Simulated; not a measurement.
# Grüneisen parameters and expansion of HfN (Fm-3m), part 2 of 4

Which modes of HfN drive its thermal expansion?

DFT LDA, scalar-relativistic, plane waves, PAW; PAW set soft_1.

So far. Step 2 (Probe on a coarse mesh): The start is under -8.0 GPa at this level and looks like a metal on this mesh. Step 5 (Relaxing to small residual forces and stress): The residual pressure is -5.6e-4 GPa, small enough for phonons.

The database entry behind the starting cell differs from later determinations by our own check (about 0.3 % short), so it need not match the best structure at ambient conditions.

### 6. Phonons, V/V0 1

The same q-mesh and k-mesh are kept at every volume, so that much of their error can cancel in the differences.

File input.yaml:

```yaml
crystal:
  lattice:
    - [0.0, 2.2340692102, 2.2340692102]
    - [2.2340692102, 0.0, 2.2340692102]
    - [2.2340692102, 2.2340692102, 0.0]
  atoms:
    - { symbol: Hf, position: [0.0, 0.0, 0.0] }
    - { symbol: "N", position: [0.5, 0.5, 0.5] }
kpoints:
  mp_grid: { grid: [16, 16, 16] }
hamiltonian:
  xc: lda
  pseudopotentials: { kind: paw, paw: { folder: soft_1 }, xc_functional: pbe }
scf:
  occupations: { method: methfessel_paxton, width: 0.2 }
  lower_state_search: "off"
output:
  eigenvalues: true
phonons:
  method: dfpt
  qmesh: [4, 4, 4]
  temperatures: { t_max: 1000, t_step: 50 }
  qpath:
    path:
      - [[0.0, 0.0, 0.0], [0.5, 0.0, 0.5], [0.625, 0.25, 0.625]]
      - [[0.375, 0.375, 0.75], [0.0, 0.0, 0.0], [0.5, 0.5, 0.5], [0.5, 0.25, 0.75], [0.5, 0.0, 0.5]]
    npoints: 10
```

Run with:

```
> dft run input.yaml --threads 8 --pin off --max-ram 16384MiB --backend cpu --events-out ev --progress --plain --runs-dir out
```

Numbers of over 12 decimals in the logs are rounded to 6 here.

The program printed:

```text
[...]
Crystal: 2 atoms, lattice volume = 22.301 Å³
Basis set: ecut = 420 eV, 411 PW (Γ), exchange–correlation on 48×48×48 points (8 copies of the dense FFT grid, shifted against one another)
Bands: 20, of which v1, the nominal top of the filled ones, is band 16 counted from 1 (15 counted from 0)
Symmetry: 48 space group operations
k-points: 145 of 4096
[...]
SCF iter   1: F=—  HF=-15855.339455 eV  |F-HF|=—  |Δ(HF+E_count)|=         —  Δρ=4.67e-2  dr2=2.98e-1  ethr=3.10e-3  ⟨swp⟩=4.8  Hψ=12429  notcnv=0
[...]
SCF iter  11: F=-15855.277730 eV  HF=-15855.277730 eV  |F-HF|=7.28e-12  |Δ(HF+E_count)|=  4.37e-11  S|Δr|=    0.00e0  Δρ=9.53e-8  dr2=1.19e-12  ethr=1.00e-12  ⟨swp⟩=6.9  Hψ=16817  notcnv=0
SCF 1 converged in 11 iterations: F = -15855.277730 eV  dr2 = 1.19e-12
[...]
phonons: the bands overlap, so this run is a metal and interpolates without the dipole-dipole term. If the crystal is really an insulator or semiconductor, its LO-TO splitting is missing
NSCF: frozen V_eff on 145 k-points
[...]
DFPT response loops at q = (0, 0, 0) (fractional): preconditioner auto → Kerker (q_TF=auto, 2.882 Å⁻¹) (partly filled bands, converged f_vac=0.000); β = 1.00, the filter's whole step (`scf.mixing.beta` (0.50) is not read by the response loops under this deck's `scf.mixing.preconditioner`; to damp them name `kerker` or `kerker_dos`, under which they read `scf.mixing.beta`, and type it under 1.00, their step now; both keys bind the ground state too); Broyden in place of MSR1
[...]
SCF converged after 11 iterations
[...]
Free energy (F): -15855.277730 eV
[...]
Internal energy: -15855.277478 eV  (E = F + TS)
E sigma→0 (E₀):  -15855.277667 eV
Entropy (-TS):   -0.000252 eV (-0.126 meV/atom)
Fermi energy:    22.546796 eV
[...]
--- Band table (eV; the first three rows and the last of 145) ---
  k-point 0: bands = [... 12 lower, 19.6482, 19.6482, 19.6482, 22.1079, 22.1079, 22.1079, 24.5065, 24.5065]
  k-point 1: bands = [... 12 lower, 19.2261, 19.3832, 19.3832, 22.2483, 22.2530, 22.2530, 24.8350, 24.8350]
  k-point 2: bands = [... 12 lower, 18.2916, 18.7818, 18.7818, 22.4912, 22.6275, 22.6275, 25.6793, 25.6793]
  k-point 144: bands = [... 12 lower, 16.3075, 17.0697, 17.0697, 23.7131, 23.7131, 28.2776, 28.4183, 28.9269]
--- Phonons (Γ-DFPT): 2 representative perturbations + reference (Σ response iterations 6) ---
  ASR residual: 2.148e-5 → 0.000e0 eV/Å²; symmetrization residual: 2.001e-6 eV/Å²
  ASR residual per site (eV/Å²): 2.15e-5 1.08e-6
  Γ frequencies (cm⁻¹): 0.00 0.00 0.00 514.63 514.63 514.63
--- Phonons (arbitrary-q DFPT): 8 irreducible q on the 4×4×4 mesh ---
  q = [0.0000, 0.0000, 0.0000] (star 1, of the zone-centre solve; hermiticity 3.16e-7, symmetrization 5.78e-13): -0.00 -0.00 0.00 514.63 514.63 514.63
  q = [0.0000, 0.0000, 0.2500] (star 8, 2 solved perturbations on 2176 of 4096 k-point pairs; hermiticity 7.55e-8, symmetrization 2.49e-12): 100.97 100.97 155.67 523.56 544.27 544.27
[...]
q = [0.0000, 0.2500, 0.2500] (star 6, 4 solved perturbations in 3616 linear systems a pass and spin channel, the states on 1160 of 4096 k-point pairs; hermiticity 2.17e-7, symmetrization 3.77e-13): 108.72 108.72 144.31 502.64 502.64 556.52
[...]
sum rule: each row above includes the acoustic sum rule's correction from the zone centre's row sums; it moved no ω² by more than (0.18 cm⁻¹)²
  mesh force constants: q→R imaginary residual 3.50e-18; ASR residual 2.148e-5 → 0.000e0 eV/Å²; symmetrization residual 1.066e-14 eV/Å²
  interpolated dispersion: 62 rows × 6 modes
  density of states and harmonic sums: on the 24×24×24 q-mesh, interpolated from the force constants of a 4×4×4 supercell (no non-analytic term)
  largest difference from the sums on the solved wave vectors: F 1.12e-2 eV, S 1.53e-5 and C_V 4.02e-6 eV/K
  zero-point energy: 0.123577 eV/cell   skipped modes (ω ≤ 0): 3   left out of the sums: 3.62e-5 of the cell's modes: C_V's classical limit lies that fraction below 3 k_B per atom; for a crystal, a wire or a layer, F and S can be off by more, and a phonons.interpolated_qmesh denser along its periods is the remedy for the sampling
```

Wall time 3.7 min (8 threads of Arm Neoverse V2, shared host); peak memory 4.8 GiB; 27 min of CPU time.

Numbers from this step:

- Γ frequencies: 0, 0, 0, 514.6, 514.6, 514.6 cm⁻¹ (negative: imaginary)
- lowest frequency on the path: 0 cm⁻¹
- zero-point energy: 0.1236 eV/cell
- point group: m-3m
- highest frequency: 560.8 cm⁻¹
- Debye temperature from the second moment: 717 K

No LO-TO term. Phonon branches along the path, in cm⁻¹:

```
    point  branch 1  branch 2  branch 3  branch 4  branch 5  branch 6
        Γ         0         0         0       515       515       515
  halfway       109       109       144       503       503       556
        X       150       150       172       501       526       526
  halfway       148       157       165       492       528       534
        U       138       152       163       478       533       547
jump to K       138       152       163       478       533       547
  halfway       106       123       158       497       543       559
        Γ         0         0         0       515       515       515
  halfway       101       101       156       524       544       544
        L       123       123       151       529       546       546
  halfway       127       134       163       517       517       555
        W       122       163       163       498       498       535
  halfway       138       161       165       488       527       533
        X       150       150       172       501       526       526
```

The phonon branches as a text plot (rows in cm⁻¹):

```
    549 |  ******       ************       **************
    526 |**      **********       *********************  ********
    502 | *******   ****        ******                 *****  ***
    479 |               ********                            **
    456 |
    432 |
    409 |
    386 |
    362 |
    339 |
    315 |
    292 |
    269 |
    245 |
    222 |
    199 |
    175 |           ****                               **  ******
    152 |      *******************          *********************
    129 |   *** *         ******* **       *  ****************
    105 |      *               ***  *     * **
     82 |  * **                   **     * *
     58 | * *                       **    *
     35 |  *                         *  **
     12 |**                           ***
         Γ           X  U|K            Γ         L        W     X
```

Tetrahedra on 24 24 24, mean over bins of 5 cm⁻¹. The phonon density of states by wavenumber; read off at these points:

wavenumber (cm⁻¹), phonon density of states (1/cm⁻¹/cell) and a bar:
```
        2     0.0000 
       18     0.0001 
       32     0.0004 
       48     0.0010 
       62     0.0019 #
       78     0.0034 #
       92     0.0057 ##
      108     0.0120 ####
      122     0.0649 #####################
      138     0.0343 ###########
      152     0.0347 ###########
      162     0.0935 ##############################
      168     0.0303 ##########
      182     0.0000 
      198     0.0000 
      212     0.0000 
      228     0.0000 
      242     0.0000 
      258     0.0000 
      272     0.0000 
      292     0.0000 
      308     0.0000 
      322     0.0000 
      338     0.0000 
      352     0.0000 
      368     0.0000 
      382     0.0000 
      398     0.0000 
      412     0.0000 
      428     0.0000 
      442     0.0000 
      458     0.0000 
      472     0.0000 
      488     0.0144 #####
      502     0.0294 #########
      518     0.0401 #############
      528     0.0574 ##################
      532     0.0416 #############
      542     0.0567 ##################
      548     0.0421 #############
      552     0.0593 ###################
      562     0.0003
```

Harmonic. Thermo, by row:

```
T (K)  F_vib (meV/atom)  S (J/mol-atom/K)  C_V (J/mol-atom/K)
    0             61.79                 0                   0
   50             61.61             1.469               4.066
  100             59.65             6.181               9.451
  150             55.26             10.68               12.85
  200             48.65             14.78               15.72
  250                40             18.54               17.92
  300              29.5             21.95               19.53
  350              17.3             25.06               20.69
  400              3.57             27.88               21.53
  450            -11.55             30.45               22.16
  500            -27.95             32.81               22.63
  550            -45.52             34.99                  23
  600            -64.18                37               23.29
  650            -83.85             38.88               23.52
  700            -104.5             40.62                23.7
  750            -125.9             42.27               23.86
  800            -148.2             43.81               23.98
  850            -171.3             45.27               24.09
  900            -195.1             46.65               24.18
  950            -219.7             47.95               24.25
 1000            -244.8              49.2               24.32
```

The modes has structure finer than the step of the table below, so its rows give means over 20 cm⁻¹, whole bins alone (the curve runs from -10 to 587 cm⁻¹). Peaks (cm⁻¹: height): Hf 125.2: 0.0581, 162.8: 0.0677; N 542.2: 0.0508.

Phonopy on the run's constants, 21x21x21 mesh, Gaussian sigma 4.3 cm⁻¹. Modes against wavenumber; means over each step; values in 1/cm⁻¹/cell:

```
wavenumber (cm⁻¹)       Hf        N
                0   1.5e-5        0
               20   1.7e-4   1.4e-5
               40   7.1e-4   5.1e-5
               60  0.00174   1.1e-4
               80  0.00360   1.8e-4
              100  0.00872   2.7e-4
              120   0.0412   4.7e-4
              140   0.0367   6.5e-4
              160   0.0513   7.8e-4
              180  0.00322   5.4e-5
              200        0        0
              220        0        0
              240        0        0
              260        0        0
              280        0        0
              300        0        0
              320        0        0
              340        0        0
              360        0        0
              380        0        0
              400        0        0
              420        0        0
              440        0        0
              460   1.5e-6   7.8e-5
              480   2.0e-4  0.00704
              500   7.9e-4   0.0249
              520   9.9e-4   0.0428
              540   4.9e-4   0.0490
              560   1.1e-4   0.0235
```

No LO-TO term. The modes at Γ (shares of kinetic energy by element, %):

```
mode  frequency (cm⁻¹)  symmetry  Hf %  N %
   1               0.0       T1u    93    7
   2               0.0       T1u    93    7
   3               0.0       T1u    93    7
   4             514.6       T1u     7   93
   5             514.6       T1u     7   93
   6             514.6       T1u     7   93
```

Displacements in mode 4 (514.6 cm⁻¹), the largest set to 1:
```
Hf1  0.00  0.02 -0.08
N2   0.00 -0.22  1.00
```

No mode is imaginary beyond numerical noise at the solved wavevectors.

### 7. A cell at another volume, V/V0 1.015

Symmetry fixes every atom, so a single point at the scaled cell gives the energy and pressure of this member.

input.yaml, the sections that differ from step 6:

```yaml
crystal:
  lattice:
    - [0.0, 2.2451841654, 2.2451841654]
    - [2.2451841654, 0.0, 2.2451841654]
    - [2.2451841654, 2.2451841654, 0.0]
  atoms:
    - { symbol: Hf, position: [0.0, 0.0, 0.0] }
    - { symbol: "N", position: [0.5, 0.5, 0.5] }
output:
  forces: true
  stress: true
  eigenvalues: true
# kpoints, hamiltonian, scf: as in step 6
# phonons: removed
```

The program printed:

```text
[...]
Crystal: 2 atoms, lattice volume = 22.635 Å³
Basis set: ecut = 420 eV, 459 PW (Γ)
Bands: 20, of which v1, the nominal top of the filled ones, is band 16 counted from 1 (15 counted from 0)
Symmetry: 48 space group operations
[...]
k-points: 145 of 4096
[...]
SCF iter   1: F=—  HF=-15855.329696 eV  |F-HF|=—  |Δ(HF+E_count)|=         —  Δρ=4.58e-2  dr2=2.79e-1  ethr=3.10e-3  ⟨swp⟩=4.8  Hψ=12542  notcnv=0
[...]
SCF iter   8: F=-15855.273127 eV  HF=-15855.273127 eV  |F-HF|=3.96e-8  |Δ(HF+E_count)|=   2.53e-7  S|Δr|=    0.00e0  Δρ=2.07e-5  dr2=8.30e-8  ethr=3.23e-10  ⟨swp⟩=6.2  Hψ=17110  notcnv=0
the search or the solves at the SCF's close seem to have found levels that the self-consistency loop had missed (the run counts 1). By its estimate they hold under 1e-12 electrons; where the run keeps them, the occupations were computed again with them
SCF 1 converged in 8 iterations: F = -15855.273127 eV  dr2 = 8.30e-8
[...]
SCF converged after 8 iterations
[...]
Free energy (F): -15855.273127 eV
[...]
Internal energy: -15855.272949 eV  (E = F + TS)
E sigma→0 (E₀):  -15855.273082 eV
Entropy (-TS):   -0.000178 eV (-0.089 meV/atom)
Fermi energy:    22.202122 eV
[...]
--- Stress (GPa, compression-positive) ---
       -4.350361      -0.000000       0.000000
       -0.000000      -4.350361       0.000000
        0.000000       0.000000      -4.350361
  P = ⅓ Tr σ = -4.3504 GPa (-43.504 kbar)
--- Band table (eV; the first three rows and the last of 145) ---
  k-point 0: bands = [... 12 lower, 19.3127, 19.3127, 19.3127, 21.7746, 21.7746, 21.7746, 24.1278, 24.1278]
  k-point 1: bands = [... 12 lower, 18.8957, 19.0555, 19.0555, 21.9105, 21.9168, 21.9168, 24.4492, 24.4492]
  k-point 2: bands = [... 12 lower, 17.9686, 18.4664, 18.4664, 22.1444, 22.2846, 22.2846, 25.2761, 25.2761]
  k-point 144: bands = [... 12 lower, 16.0218, 16.7469, 16.7469, 23.3490, 23.3490, 27.8173, 27.9224, 28.4418]
```

Wall time 0.9 s (8 threads); peak memory 0.38 GiB.

This step gave:

- pressure: -4.350 GPa
- volume per atom: 11.32 Å³/atom

The run ends at a pressure of -4.35 GPa.

### 8. Lattice dynamics at this volume, V/V0 1.015

The same q-mesh and k-mesh are kept at every volume, so that much of their error can cancel in the differences.

Changes to input.yaml since step 7:

```diff
@@ -17,4 +17,11 @@
 output:
-  forces: true
-  stress: true
   eigenvalues: true
+phonons:
+  method: dfpt
+  qmesh: [4, 4, 4]
+  temperatures: { t_max: 1000, t_step: 50 }
+  qpath:
+    path:
+      - [[0.0, 0.0, 0.0], [0.5, 0.0, 0.5], [0.625, 0.25, 0.625]]
+      - [[0.375, 0.375, 0.75], [0.0, 0.0, 0.0], [0.5, 0.5, 0.5], [0.5, 0.25, 0.75], [0.5, 0.0, 0.5]]
+    npoints: 10
```

The program printed:

```text
[...]
Crystal: 2 atoms, lattice volume = 22.635 Å³
Basis set: ecut = 420 eV, 459 PW (Γ), exchange–correlation on 48×48×48 points (8 copies of the dense FFT grid, shifted against one another)
Bands: 20, of which v1, the nominal top of the filled ones, is band 16 counted from 1 (15 counted from 0)
Symmetry: 48 space group operations
k-points: 145 of 4096
[...]
k-point 144: bands = [... 12 lower, 16.0218, 16.7469, 16.7469, 23.3490, 23.3490, 27.8175, 27.9226, 28.4419]
[...]
ASR residual: 1.313e-5 → 0.000e0 eV/Å²; symmetrization residual: 2.026e-6 eV/Å²
  ASR residual per site (eV/Å²): 1.31e-5 8.69e-6
  Γ frequencies (cm⁻¹): 0.00 0.00 0.00 500.17 500.17 500.17
--- Phonons (arbitrary-q DFPT): 8 irreducible q on the 4×4×4 mesh ---
[...]
interpolated dispersion: 62 rows × 6 modes
[...]
[key lines of the parts left out:]
SCF converged after 11 iterations
Free energy (F): -15855.273127 eV
Fermi energy:    22.202214 eV
```

Run time: 3.7 min. Hardware: 8 threads; peak memory 4.9 GiB; 28 min of CPU time.

No mode is imaginary beyond numerical noise at the solved wavevectors. The highest zone-centre mode (no LO–TO term) moved by -2.8 % for a volume change of +1.5 %.

### 9. Single point at a scaled cell, V/V0 0.985

Symmetry fixes every atom, so a single point at the scaled cell gives the energy and pressure of this member.

The cell differs from the one that the last finished run ended in (a 3.175 → 3.144 Å, b 3.175 → 3.144 Å, c 3.175 → 3.144 Å).

input.yaml, the sections that differ from step 8:

```yaml
crystal:
  lattice:
    - [0.0, 2.2228425423, 2.2228425423]
    - [2.2228425423, 0.0, 2.2228425423]
    - [2.2228425423, 2.2228425423, 0.0]
  atoms:
    - { symbol: Hf, position: [0.0, 0.0, 0.0] }
    - { symbol: "N", position: [0.5, 0.5, 0.5] }
output:
  forces: true
  stress: true
  eigenvalues: true
# kpoints, hamiltonian, scf: as in step 8
# phonons: removed
```

The program printed:

```text
[...]
Crystal: 2 atoms, lattice volume = 21.966 Å³
Basis set: ecut = 420 eV, 411 PW (Γ)
Bands: 20, of which v1, the nominal top of the filled ones, is band 16 counted from 1 (15 counted from 0)
Symmetry: 48 space group operations
[...]
k-points: 145 of 4096
[...]
--- Band table (eV; the first three rows and the last of 145) ---
  k-point 0: bands = [... 12 lower, 19.9913, 19.9913, 19.9913, 22.4498, 22.4498, 22.4498, 24.8949, 24.8949]
  k-point 1: bands = [... 12 lower, 19.5661, 19.7205, 19.7205, 22.5947, 22.5978, 22.5978, 25.2309, 25.2309]
  k-point 2: bands = [... 12 lower, 18.6238, 19.1058, 19.1058, 22.8465, 22.9793, 22.9793, 26.0930, 26.0930]
  k-point 144: bands = [... 12 lower, 16.6023, 17.4039, 17.4039, 24.0883, 24.0883, 28.7503, 28.9287, 29.4259]
[key lines of the parts left out:]
SCF converged after 8 iterations
Free energy (F): -15855.272850 eV
Fermi energy:    22.900646 eV
P = ⅓ Tr σ = 4.7091 GPa (47.091 kbar)
```

Run time: 0.69 s. Hardware: 8 threads; peak memory 0.37 GiB.

The run ends at a pressure of 4.71 GPa.

[end of part 2 of 4]

[Logs are printed without paths, hosts, clocks, repeated set-up lines and the standing remarks that a program may print on its own settings, such as how far it seeks lower states.]

[Hosts, paths, dates, database ids (printed as entryN), source tags and the programs' standing remarks are cut or masked in the printed files.]

[A step with changed settings may run another functional than the one named; its input shows which.]

[Of the runs on displaced cells, only some may be shown.]
